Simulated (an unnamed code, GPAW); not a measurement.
# Geometry or basis: what sets the conductance of a Ti chain with an O atom bridging one bond, part 3 of 4

Aim: the conductance of a Ti chain with an O atom bridging one bond after relaxation, and whether geometry, basis or functional moves it most.

GPAW 26.7.0 and the unnamed code; unnamed-code plane waves; relaxation of the junction with the lead ends held; PAW set soft_1 (the session's first sound run).

So far, transmission at the Fermi level (one spin): step 3 (plane waves, PBE) 0.470.

## 4. Double-zeta polarised basis

The script solves lead and junction separately, takes H and S in the orbital basis, and joins semi-infinite leads through their self-energies; the dzp basis is the working standard.

This step: GPAW LCAO, PAW setups; Landauer transmission from Green's functions with principal layers (ASE), zero bias (GPAW 26.7.0).

run.py reads:

```python
import json
import numpy as np
from ase import Atoms
from ase.transport.calculators import TransportCalculator
from gpaw import GPAW, FermiDirac
from gpaw.lcao.tools import get_lcao_hamiltonian
from scipy.linalg import eigh

# The junction with lead layers at both ends, along the third cell vector
device = Atoms(
    ['Ti', 'Ti', 'Ti', 'Ti', 'Ti', 'Ti', 'Ti', 'Ti', 'O', 'Ti', 'Ti', 'Ti', 'Ti', 'Ti', 'Ti', 'Ti', 'Ti'],
    positions=[
        [4.50000, 4.50000, 1.15000],
        [4.50000, 4.50000, 3.45000],
        [4.50000, 4.50000, 5.75000],
        [4.50000, 4.50000, 8.05000],
        [4.50000, 4.50000, 10.35000],
        [4.50000, 4.50000, 12.65000],
        [5.23941, 5.05602, 14.36539],
        [5.57127, 5.29655, 17.92955],
        [5.43594, 5.19485, 19.64818],
        [5.60568, 5.29639, 21.62160],
        [6.00624, 5.54390, 23.47566],
        [4.50000, 4.50000, 24.35000],
        [4.50000, 4.50000, 26.65000],
        [4.50000, 4.50000, 28.95000],
        [4.50000, 4.50000, 31.25000],
        [4.50000, 4.50000, 33.55000],
        [4.50000, 4.50000, 35.85000]],
    cell=[[9.0, 0.0, 0.0], [0.0, 9.0, 0.0], [0.0, 0.0, 37.0]],
    pbc=True)

# One principal layer of the lead: the first 5 atoms of the device
lead = Atoms(
    ['Ti', 'Ti', 'Ti', 'Ti', 'Ti'],
    positions=[
        [4.50000, 4.50000, 1.15000],
        [4.50000, 4.50000, 3.45000],
        [4.50000, 4.50000, 5.75000],
        [4.50000, 4.50000, 8.05000],
        [4.50000, 4.50000, 10.35000]],
    cell=[[9.0, 0.0, 0.0], [0.0, 9.0, 0.0], [0.0, 0.0, 11.5]],
    pbc=True)

settings = dict(mode='lcao', basis='dzp', xc='PBE', h=0.18,
                occupations=FermiDirac(0.1), maxiter=250,
                mixer=dict(beta=0.1, nmaxold=8, weight=100.0),
                convergence=dict(density=0.0001))
energies = np.arange(-2, 2 + 1e-9, 0.025)
eta = 0.0001
n1, n2 = 1, 1
# k and -k transmit alike, so half of the mesh across the current serves
mesh = [(i, j) for i in range(n1) for j in range(n2) if (i, j) <= (-i % n1, -j % n2)]
weights = np.array([1 if (i, j) == (-i % n1, -j % n2) else 2 for i, j in mesh]) / (n1 * n2)


def ground_state(atoms, size, txt):
    atoms.calc = GPAW(kpts={'size': size, 'gamma': True}, symmetry={'tolerance': 1e-3}, txt=txt, **settings)
    atoms.get_potential_energy()
    return atoms.calc.get_fermi_level()


def blocks(atoms, fermi, points, nz, cells):
    """H - E_F S and S between cell 0 and the cells above it, at each point across the current."""
    kz = np.arange(nz) / nz
    calc = atoms.calc.fixed_density(kpts=[(*k, z) for k in points for z in kz], symmetry='off', txt=None)
    H, S = get_lcao_hamiltonian(calc)
    H = (H - fermi * S).reshape(len(H), len(points), nz, *S.shape[1:])
    S = S.reshape(H.shape[1:])
    phases = [np.exp(-2j * np.pi * kz * R) / nz for R in cells]
    return [(np.einsum('skzij,z->ksij', H, p), np.einsum('kzij,z->kij', S, p)) for p in phases]


def pair(a, b):
    return np.block([[a, b], [b.T.conj(), a]])


def count_channels(h, s, cells, nk=240):
    """Half the number of times that the lead's bands cross each energy, unfolded to its shortest repeat."""
    b = len(h) // cells
    bands = []
    for k in (np.arange(nk + 1) + 0.5) / nk:
        hk, sk = h[:b, :b].copy(), s[:b, :b].copy()
        for R in range(1, cells):
            phase, block = np.exp(2j * np.pi * k * R), slice(R * b, (R + 1) * b)
            hk += h[:b, block] * phase + (h[:b, block] * phase).T.conj()
            sk += s[:b, block] * phase + (s[:b, block] * phase).T.conj()
        w, u = eigh(sk)
        x = u[:, w > 1e-5] / w[w > 1e-5]**0.5  # drop near-dependent combinations
        bands.append(np.r_[eigh(x.T.conj() @ hk @ x, eigvals_only=True), [1e9] * (w <= 1e-5).sum()])
    below = np.array(bands)[:, :, None] < energies
    return (below[1:] != below[:-1]).sum((0, 1)) / 2


fermi_lead = ground_state(lead, (1, 1, 10), 'lead.txt')
fermi_device = ground_state(device, (1, 1, 2), 'device.txt')
T, channels, eigen, tail, misfit, shifts = [], [], [], 0.0, 0.0, []
for first in range(0, len(mesh), 384):
    points = [(i / n1, j / n2) for i, j in mesh[first:first + 384]]
    (H0k, S0k), (H1k, S1k), (H2k, _) = blocks(lead, fermi_lead, points, 5, range(3))
    [(Hk, Sk)] = blocks(device, fermi_device, points, 2, [0])
    tail = max(tail, abs(H2k).max())
    for H0, S0, H1, S1, H, S in zip(H0k, S0k, H1k, S1k, Hk, Sk):
        n = len(S0)
        # Shift the lead onto the potential of the device's first layer
        shift = ((H[:, 0, 0] - H0[:, 0, 0]) / S0[0, 0]).real.mean()
        shifts.append(shift)
        misfit = max(misfit, abs(H[:, :n, :n] - H0 - shift * S0).max())
        Tk, Ck, Ek = [], [], []
        for s in range(len(H)):
            t = s % len(H0)  # a lead without moments serves both spins
            h1, s1 = pair(H0[t] + shift * S0, H1[t] + shift * S1), pair(S0, S1)
            leads = dict(h1=h1, s1=s1, energies=energies, eta=eta, eta1=eta, eta2=eta)
            calc = TransportCalculator(h=H[s], s=S, eigenchannels=3, **leads)
            Tk.append(calc.get_transmission())
            Ek.append(np.sort(calc.eigenchannels_ne, axis=0)[::-1])
            Ck.append(count_channels(h1, s1, 10))
        T.append(Tk)
        channels.append(Ck)
        eigen.append(Ek)
T, channels = np.array(T), np.array(channels)
mean, open_channels = np.einsum('kse,k->se', T, weights), np.einsum('kse,k->se', channels, weights)

print(f'basis functions: device {len(S)}, principal layer {n}')
print(f'Fermi level: lead {fermi_lead:.4f} eV, device {fermi_device:.4f} eV; lead shifted by {np.mean(shifts):.4f} eV')
print(f'largest coupling past the next layer {tail:.2e} eV, largest misfit of the first layer {misfit:.3f} eV')
print('  E-E_F (eV)   ' + 'T (one spin)  channels')
for e, t, c in zip(energies, mean.T, open_channels.T):
    print(f'{e:10.3f}  ', *[f'{x:11.4e}' for x in t], *[f'{x:9.4f}' for x in c])

kT = 8.617333e-5 * 300
fine = np.linspace(energies[0], energies[-1], 4001)
both = np.exp(np.interp(fine, energies, np.log(np.maximum(mean.sum(0) * 2 / len(mean), 1e-30))))
fermi = lambda mu: 1 / (1 + np.exp(np.clip((fine - mu) / kT, -200, 200)))
slope = fermi(0) * (1 - fermi(0)) / kT
G = np.trapezoid(both * slope, fine) / 2
seebeck = -np.trapezoid(both * slope * fine, fine) / (2 * G * 300) * 1e6
print(f'conductance at 300 K: {G:.5g} G0 a cell; thermopower {seebeck:.4g} uV/K')
bias = [0.1, 0.2, 0.5, 1.0, 1.5, 2.0]
current = [38.74 * np.trapezoid(both * (fermi(V / 2) - fermi(-V / 2)), fine) for V in bias]
for V, I in zip(bias, current):
    print(f'current from the zero-bias T(E) at {V} V: {I:.5g} uA')
zero = abs(energies).argmin()
json.dump(dict(energies=energies.tolist(), T=mean.tolist(), channels=open_channels.tolist(), G=G, seebeck=seebeck,
               bias=bias, current=current, tail=tail, misfit=misfit, shift=np.mean(shifts), n_device=len(S), n_lead=n,
               fermi=[fermi_lead, fermi_device], energy=device.get_potential_energy(),
               moments=device.get_magnetic_moments().tolist(), mesh=mesh, weights=weights.tolist(),
               T_k=T[:, :, zero].tolist(), eigen=np.array(eigen[0]).tolist()), open('result.json', 'w'))
```

Run with:

```console
$ OMP_NUM_THREADS=1 OPENBLAS_NUM_THREADS=1 python run.py
```

Log:

```text
basis functions: device 477, principal layer 145
Fermi level: lead -2.0137 eV, device -2.0114 eV; lead shifted by -0.0131 eV
largest coupling past the next layer 1.94e-07 eV, largest misfit of the first layer 0.145 eV
  E-E_F (eV)   T (one spin)  [channel counts left out]
    -2.000    2.6583e-06
    -1.975    4.0805e-05
    -1.950    1.6186e-04
    -1.925    4.4954e-04
    -1.900    1.0158e-03
    -1.875    1.9386e-03
    -1.850    3.1584e-03
    -1.825    4.4720e-03
    -1.800    5.6856e-03
    -1.775    6.7340e-03
    -1.750    7.6544e-03
    -1.725    8.5147e-03
    -1.700    9.3755e-03
    -1.675    1.0281e-02
    -1.650    1.1260e-02
    -1.625    1.2334e-02
[...]
1.825    1.8130e-01
     1.850    1.9554e-01
     1.875    2.2327e-01
     1.900    3.6261e-01
     1.925    9.7399e-01
     1.950    3.8693e-01
     1.975    1.8192e-01
     2.000    1.6288e-01
conductance at 300 K: 0.46741 G0 a cell; thermopower -13.3 uV/K
current from the zero-bias T(E) at 0.1 V: 3.5969 uA
current from the zero-bias T(E) at 0.2 V: 7.1384 uA
current from the zero-bias T(E) at 0.5 V: 17.336 uA
current from the zero-bias T(E) at 1.0 V: 32.773 uA
current from the zero-bias T(E) at 1.5 V: 53.446 uA
current from the zero-bias T(E) at 2.0 V: 59.278 uA
```

This step gave:

```yaml
conductance: 0.4674 G₀
largest_coupling_past_the_next_principal_layer: 1.94e-7 eV
largest_misfit_of_the_first_principal_layer: 0.1452 eV
shift_that_aligns_the_lead: -0.01308 eV
basis_functions_of_the_junction: 477
basis_functions_of_a_principal_layer: 145
transmission_at_the_fermi_level_one_spin: 0.4849
```

One spin. Table of transmission, zone mean by energy, zero at the Fermi level:

```
energy (eV)  transmission, zone mean
     -2.000                   2.7e-6
     -1.900                  0.00102
     -1.800                  0.00569
     -1.700                  0.00938
     -1.600                   0.0135
     -1.500                   0.0194
     -1.400                   0.0264
     -1.300                   0.0504
     -1.200                   0.0439
     -1.100                   0.0182
     -1.000                   0.0818
     -0.900                    0.102
     -0.800                    0.101
     -0.700                   0.0963
     -0.600                   0.0913
     -0.500                    0.101
     -0.400                    0.121
     -0.300                    0.160
     -0.200                    0.230
     -0.100                    0.349
      0.000                    0.485
      0.100                    0.527
      0.125                    0.753
      0.200                    0.622
      0.300                    0.626
      0.400                    0.599
      0.500                    0.820
      0.600                     1.49
      0.625                     1.73
      0.700                    0.497
      0.800                    0.263
      0.900                    0.132
      1.000                    0.236
      1.100                    0.548
      1.200                    0.444
      1.300                    0.338
      1.400                    0.675
      1.425                    0.754
      1.500                    0.557
      1.575                    0.752
      1.600                    0.716
      1.700                    0.381
      1.800                    0.203
      1.900                    0.363
      1.925                    0.974
      2.000                    0.163
```

Not self-consistent under bias; the bias window is split evenly. The current through one cell, from the zero-bias transmission by bias:

```
bias (V)  current through one cell, from the zero-bias transmission (μA)
   0.100                                                            3.60
   0.200                                                            7.14
   0.500                                                            17.3
   1.000                                                            32.8
   1.500                                                            53.4
   2.000                                                            59.3
```

Table of transmission of the three most open eigenchannels by energy, zero at the Fermi level:

```
energy (eV)  channel 1  channel 2  channel 3
     -2.000     2.6e-6     9.2e-8          0
     -1.900    0.00102     1.1e-8          0
     -1.800    0.00569     1.5e-8          0
     -1.700    0.00938     1.6e-8          0
     -1.600     0.0135     1.6e-8          0
     -1.500     0.0194     1.6e-8          0
     -1.400     0.0264     1.5e-8    1.0e-12
     -1.300     0.0498     5.3e-4     8.8e-5
     -1.200     0.0425    0.00104     3.4e-4
     -1.100     0.0116    0.00416    0.00245
     -1.000     0.0688     0.0100    0.00271
     -0.900     0.0853     0.0150    0.00216
     -0.800     0.0894    0.00944    0.00173
     -0.700     0.0880    0.00676    0.00142
     -0.600     0.0896    0.00121     4.0e-4
     -0.500     0.0985    0.00104    0.00103
     -0.400      0.119    0.00116     8.8e-4
     -0.300      0.157    0.00126     7.2e-4
     -0.200      0.228    0.00145     7.4e-4
     -0.100      0.346    0.00182     9.6e-4
      0.000      0.481    0.00250    0.00149
      0.100      0.494     0.0237    0.00506
      0.200      0.593     0.0232    0.00410
      0.300      0.579     0.0398    0.00639
      0.400      0.487     0.0979     0.0132
      0.500      0.441      0.339     0.0402
      0.600      0.830      0.417      0.242
      0.700      0.340     0.0943     0.0627
      0.800      0.227     0.0288    0.00742
      0.900      0.110     0.0194    0.00264
      1.000      0.163     0.0718    0.00130
      1.100      0.491     0.0564     6.1e-4
      1.200      0.423     0.0211     3.8e-4
      1.300      0.322     0.0157     2.7e-4
      1.400      0.647     0.0283     1.2e-4
      1.500      0.538     0.0192     4.8e-9
      1.600      0.696     0.0193     4.5e-9
      1.700      0.359     0.0212     4.0e-9
      1.800      0.178     0.0247     3.6e-9
      1.900      0.337     0.0258     3.1e-9
      2.000      0.163     3.7e-4     2.7e-9
```

At the Fermi level T is 0.485 against 0.470 in plane waves. Couplings past the next layer reach 1.9e-7 eV, small enough to drop; the matrix elements of the cell's first layer differ from the bulk lead's by up to 0.15 eV. That layer keeps its own values in the calculation, and only beyond it is the lead taken as perfect. The Fermi levels of lead and junction count from different zeros of potential, one for each periodic cell; with both set to zero, the small remaining shift is what aligns them. By hand: G = 0.4674 × 77.48 μS = 36.2 μS, a resistance of 27.6 kΩ; at 0.1 V a linear junction would pass 3.62 μA, and the integral over the bias window gives 3.60 μA.

## 5. Single-zeta polarised basis

The second zeta is dropped, the polarisation orbitals stay.

Changes to run.py since step 4:

```diff
@@ -44,3 +44,3 @@
 
-settings = dict(mode='lcao', basis='dzp', xc='PBE', h=0.18,
+settings = dict(mode='lcao', basis='szp(dzp)', xc='PBE', h=0.18,
                 occupations=FermiDirac(0.1), maxiter=250,
```

Log:

```text
basis functions: device 265, principal layer 80
Fermi level: lead -1.8840 eV, device -1.8584 eV; lead shifted by -0.0045 eV
largest coupling past the next layer 2.02e-07 eV, largest misfit of the first layer 0.161 eV
  E-E_F (eV)   T (one spin)  [channel counts left out]
    -2.000    8.7882e-04
    -1.975    1.8158e-03
    -1.950    3.2628e-03
[...]
1.975    1.5816e-01
     2.000    1.8073e-01
conductance at 300 K: 0.50437 G0 a cell; thermopower -22.12 uV/K
current from the zero-bias T(E) at 0.1 V: 3.8935 uA
current from the zero-bias T(E) at 0.2 V: 7.7115 uA
current from the zero-bias T(E) at 0.5 V: 18.204 uA
current from the zero-bias T(E) at 1.0 V: 33.386 uA
current from the zero-bias T(E) at 1.5 V: 48.026 uA
current from the zero-bias T(E) at 2.0 V: 56.85 uA
```

Numbers from this step:

```yaml
conductance: 0.5044 G₀
largest_coupling_past_the_next_principal_layer: 2.02e-7 eV
largest_misfit_of_the_first_principal_layer: 0.1611 eV
shift_that_aligns_the_lead: -0.004532 eV
basis_functions_of_the_junction: 265
basis_functions_of_a_principal_layer: 80
transmission_at_the_fermi_level_one_spin: 0.5096
```

The conductance, 0.504 G₀, lies 7.9 % above that of the dzp run.

## 6. GPAW, sz: basis = "sz(dzp)"

One function for each valence shell of the setup, as for a first survey of a large system.

Changes to run.py since step 5:

```diff
@@ -44,3 +44,3 @@
 
-settings = dict(mode='lcao', basis='szp(dzp)', xc='PBE', h=0.18,
+settings = dict(mode='lcao', basis='sz(dzp)', xc='PBE', h=0.18,
                 occupations=FermiDirac(0.1), maxiter=250,
```

Log:

```text
basis functions: device 212, principal layer 65
Fermi level: lead -1.7016 eV, device -1.7522 eV; lead shifted by -0.0160 eV
largest coupling past the next layer 2.15e-07 eV, largest misfit of the first layer 0.183 eV
  E-E_F (eV)   T (one spin)  [channel counts left out]
    -2.000    3.4268e-03
    -1.975    4.9767e-03
    -1.950    6.5300e-03
[...]
1.975    8.9643e-02
     2.000    8.8832e-02
conductance at 300 K: 0.50643 G0 a cell; thermopower -28.01 uV/K
current from the zero-bias T(E) at 0.1 V: 3.9319 uA
current from the zero-bias T(E) at 0.2 V: 7.9059 uA
current from the zero-bias T(E) at 0.5 V: 18.81 uA
current from the zero-bias T(E) at 1.0 V: 32.712 uA
current from the zero-bias T(E) at 1.5 V: 41.819 uA
current from the zero-bias T(E) at 2.0 V: 54.129 uA
```

Numbers from this step:

* conductance: 0.5064 G₀
* largest coupling past the next principal layer: 2.15e-7 eV
* largest misfit of the first principal layer: 0.1829 eV
* shift that aligns the lead: -0.01602 eV
* basis functions of the junction: 212
* basis functions of a principal layer: 65
* transmission at the Fermi level (one spin): 0.5039

One spin. The transmission, zone mean by energy, zero at the Fermi level:

```
energy (eV)  transmission, zone mean
     -2.000                  0.00343
     -1.900                  0.00847
     -1.800                  0.00878
     -1.700                  0.00890
     -1.600                  0.00968
     -1.500                   0.0112
     -1.400                   0.0141
     -1.300                   0.0383
     -1.200                   0.0211
     -1.100                   0.0525
     -1.000                   0.0675
     -0.900                   0.0599
     -0.800                   0.0581
     -0.700                   0.0549
     -0.600                   0.0620
     -0.500                   0.0750
     -0.400                   0.0976
     -0.300                    0.137
     -0.200                    0.206
     -0.100                    0.324
      0.000                    0.504
      0.100                    0.697
      0.125                    0.906
      0.200                    0.677
      0.300                    0.624
      0.400                    0.527
      0.500                    0.782
      0.550                    0.811
      0.600                    0.256
      0.700                    0.227
      0.800                    0.474
      0.900                    0.580
      0.975                    0.918
      1.000                    0.878
      1.100                    0.258
      1.200                    0.218
      1.300                    0.282
      1.400                    0.535
      1.500                    0.520
      1.600                    0.779
      1.700                    0.525
      1.800                    0.680
      1.825                     1.02
      1.900                    0.138
      2.000                   0.0888
```

The conductance, 0.506 G₀, lies 8.3 % above that of the dzp run.

## 7. LDA in the dzp basis: xc = "LDA"

Back in the dzp basis, the functional changes from PBE to LDA, to set the spread between functionals beside that between bases.

Changes to run.py since step 6:

```diff
@@ -44,3 +44,3 @@
 
-settings = dict(mode='lcao', basis='sz(dzp)', xc='PBE', h=0.18,
+settings = dict(mode='lcao', basis='dzp', xc='LDA', h=0.18,
                 occupations=FermiDirac(0.1), maxiter=250,
```

Log:

```text
basis functions: device 477, principal layer 145
Fermi level: lead -2.2256 eV, device -2.2312 eV; lead shifted by -0.0139 eV
largest coupling past the next layer 2.50e-07 eV, largest misfit of the first layer 0.154 eV
  E-E_F (eV)   T (one spin)  [channel counts left out]
    -2.000    9.4885e-06
    -1.975    4.9457e-05
    -1.950    1.5397e-04
[...]
1.975    2.1831e-01
     2.000    1.9672e-01
conductance at 300 K: 0.48575 G0 a cell; thermopower -10.31 uV/K
current from the zero-bias T(E) at 0.1 V: 3.7563 uA
current from the zero-bias T(E) at 0.2 V: 7.5466 uA
current from the zero-bias T(E) at 0.5 V: 18.525 uA
current from the zero-bias T(E) at 1.0 V: 35.413 uA
current from the zero-bias T(E) at 1.5 V: 57.287 uA
current from the zero-bias T(E) at 2.0 V: 63.537 uA
```

Numbers from this step:

```
conductance                                    : 0.4858 G₀
largest coupling past the next principal layer : 2.50e-7 eV
largest misfit of the first principal layer    : 0.1545 eV
shift that aligns the lead                     : -0.01386 eV
basis functions of the junction                : 477
basis functions of a principal layer           : 145
transmission at the Fermi level (one spin)     : 0.5011
```

The conductance, 0.486 G₀, lies 3.9 % above that of the dzp run.

[end of part 3 of 4]

[Logs are printed without paths, hosts, clocks, repeated set-up lines and the standing remarks that a program may print on its own settings, such as how far it seeks lower states.]

[Hosts, paths, dates, database ids (printed as entryN), source tags and the programs' standing remarks are cut or masked in the printed files.]
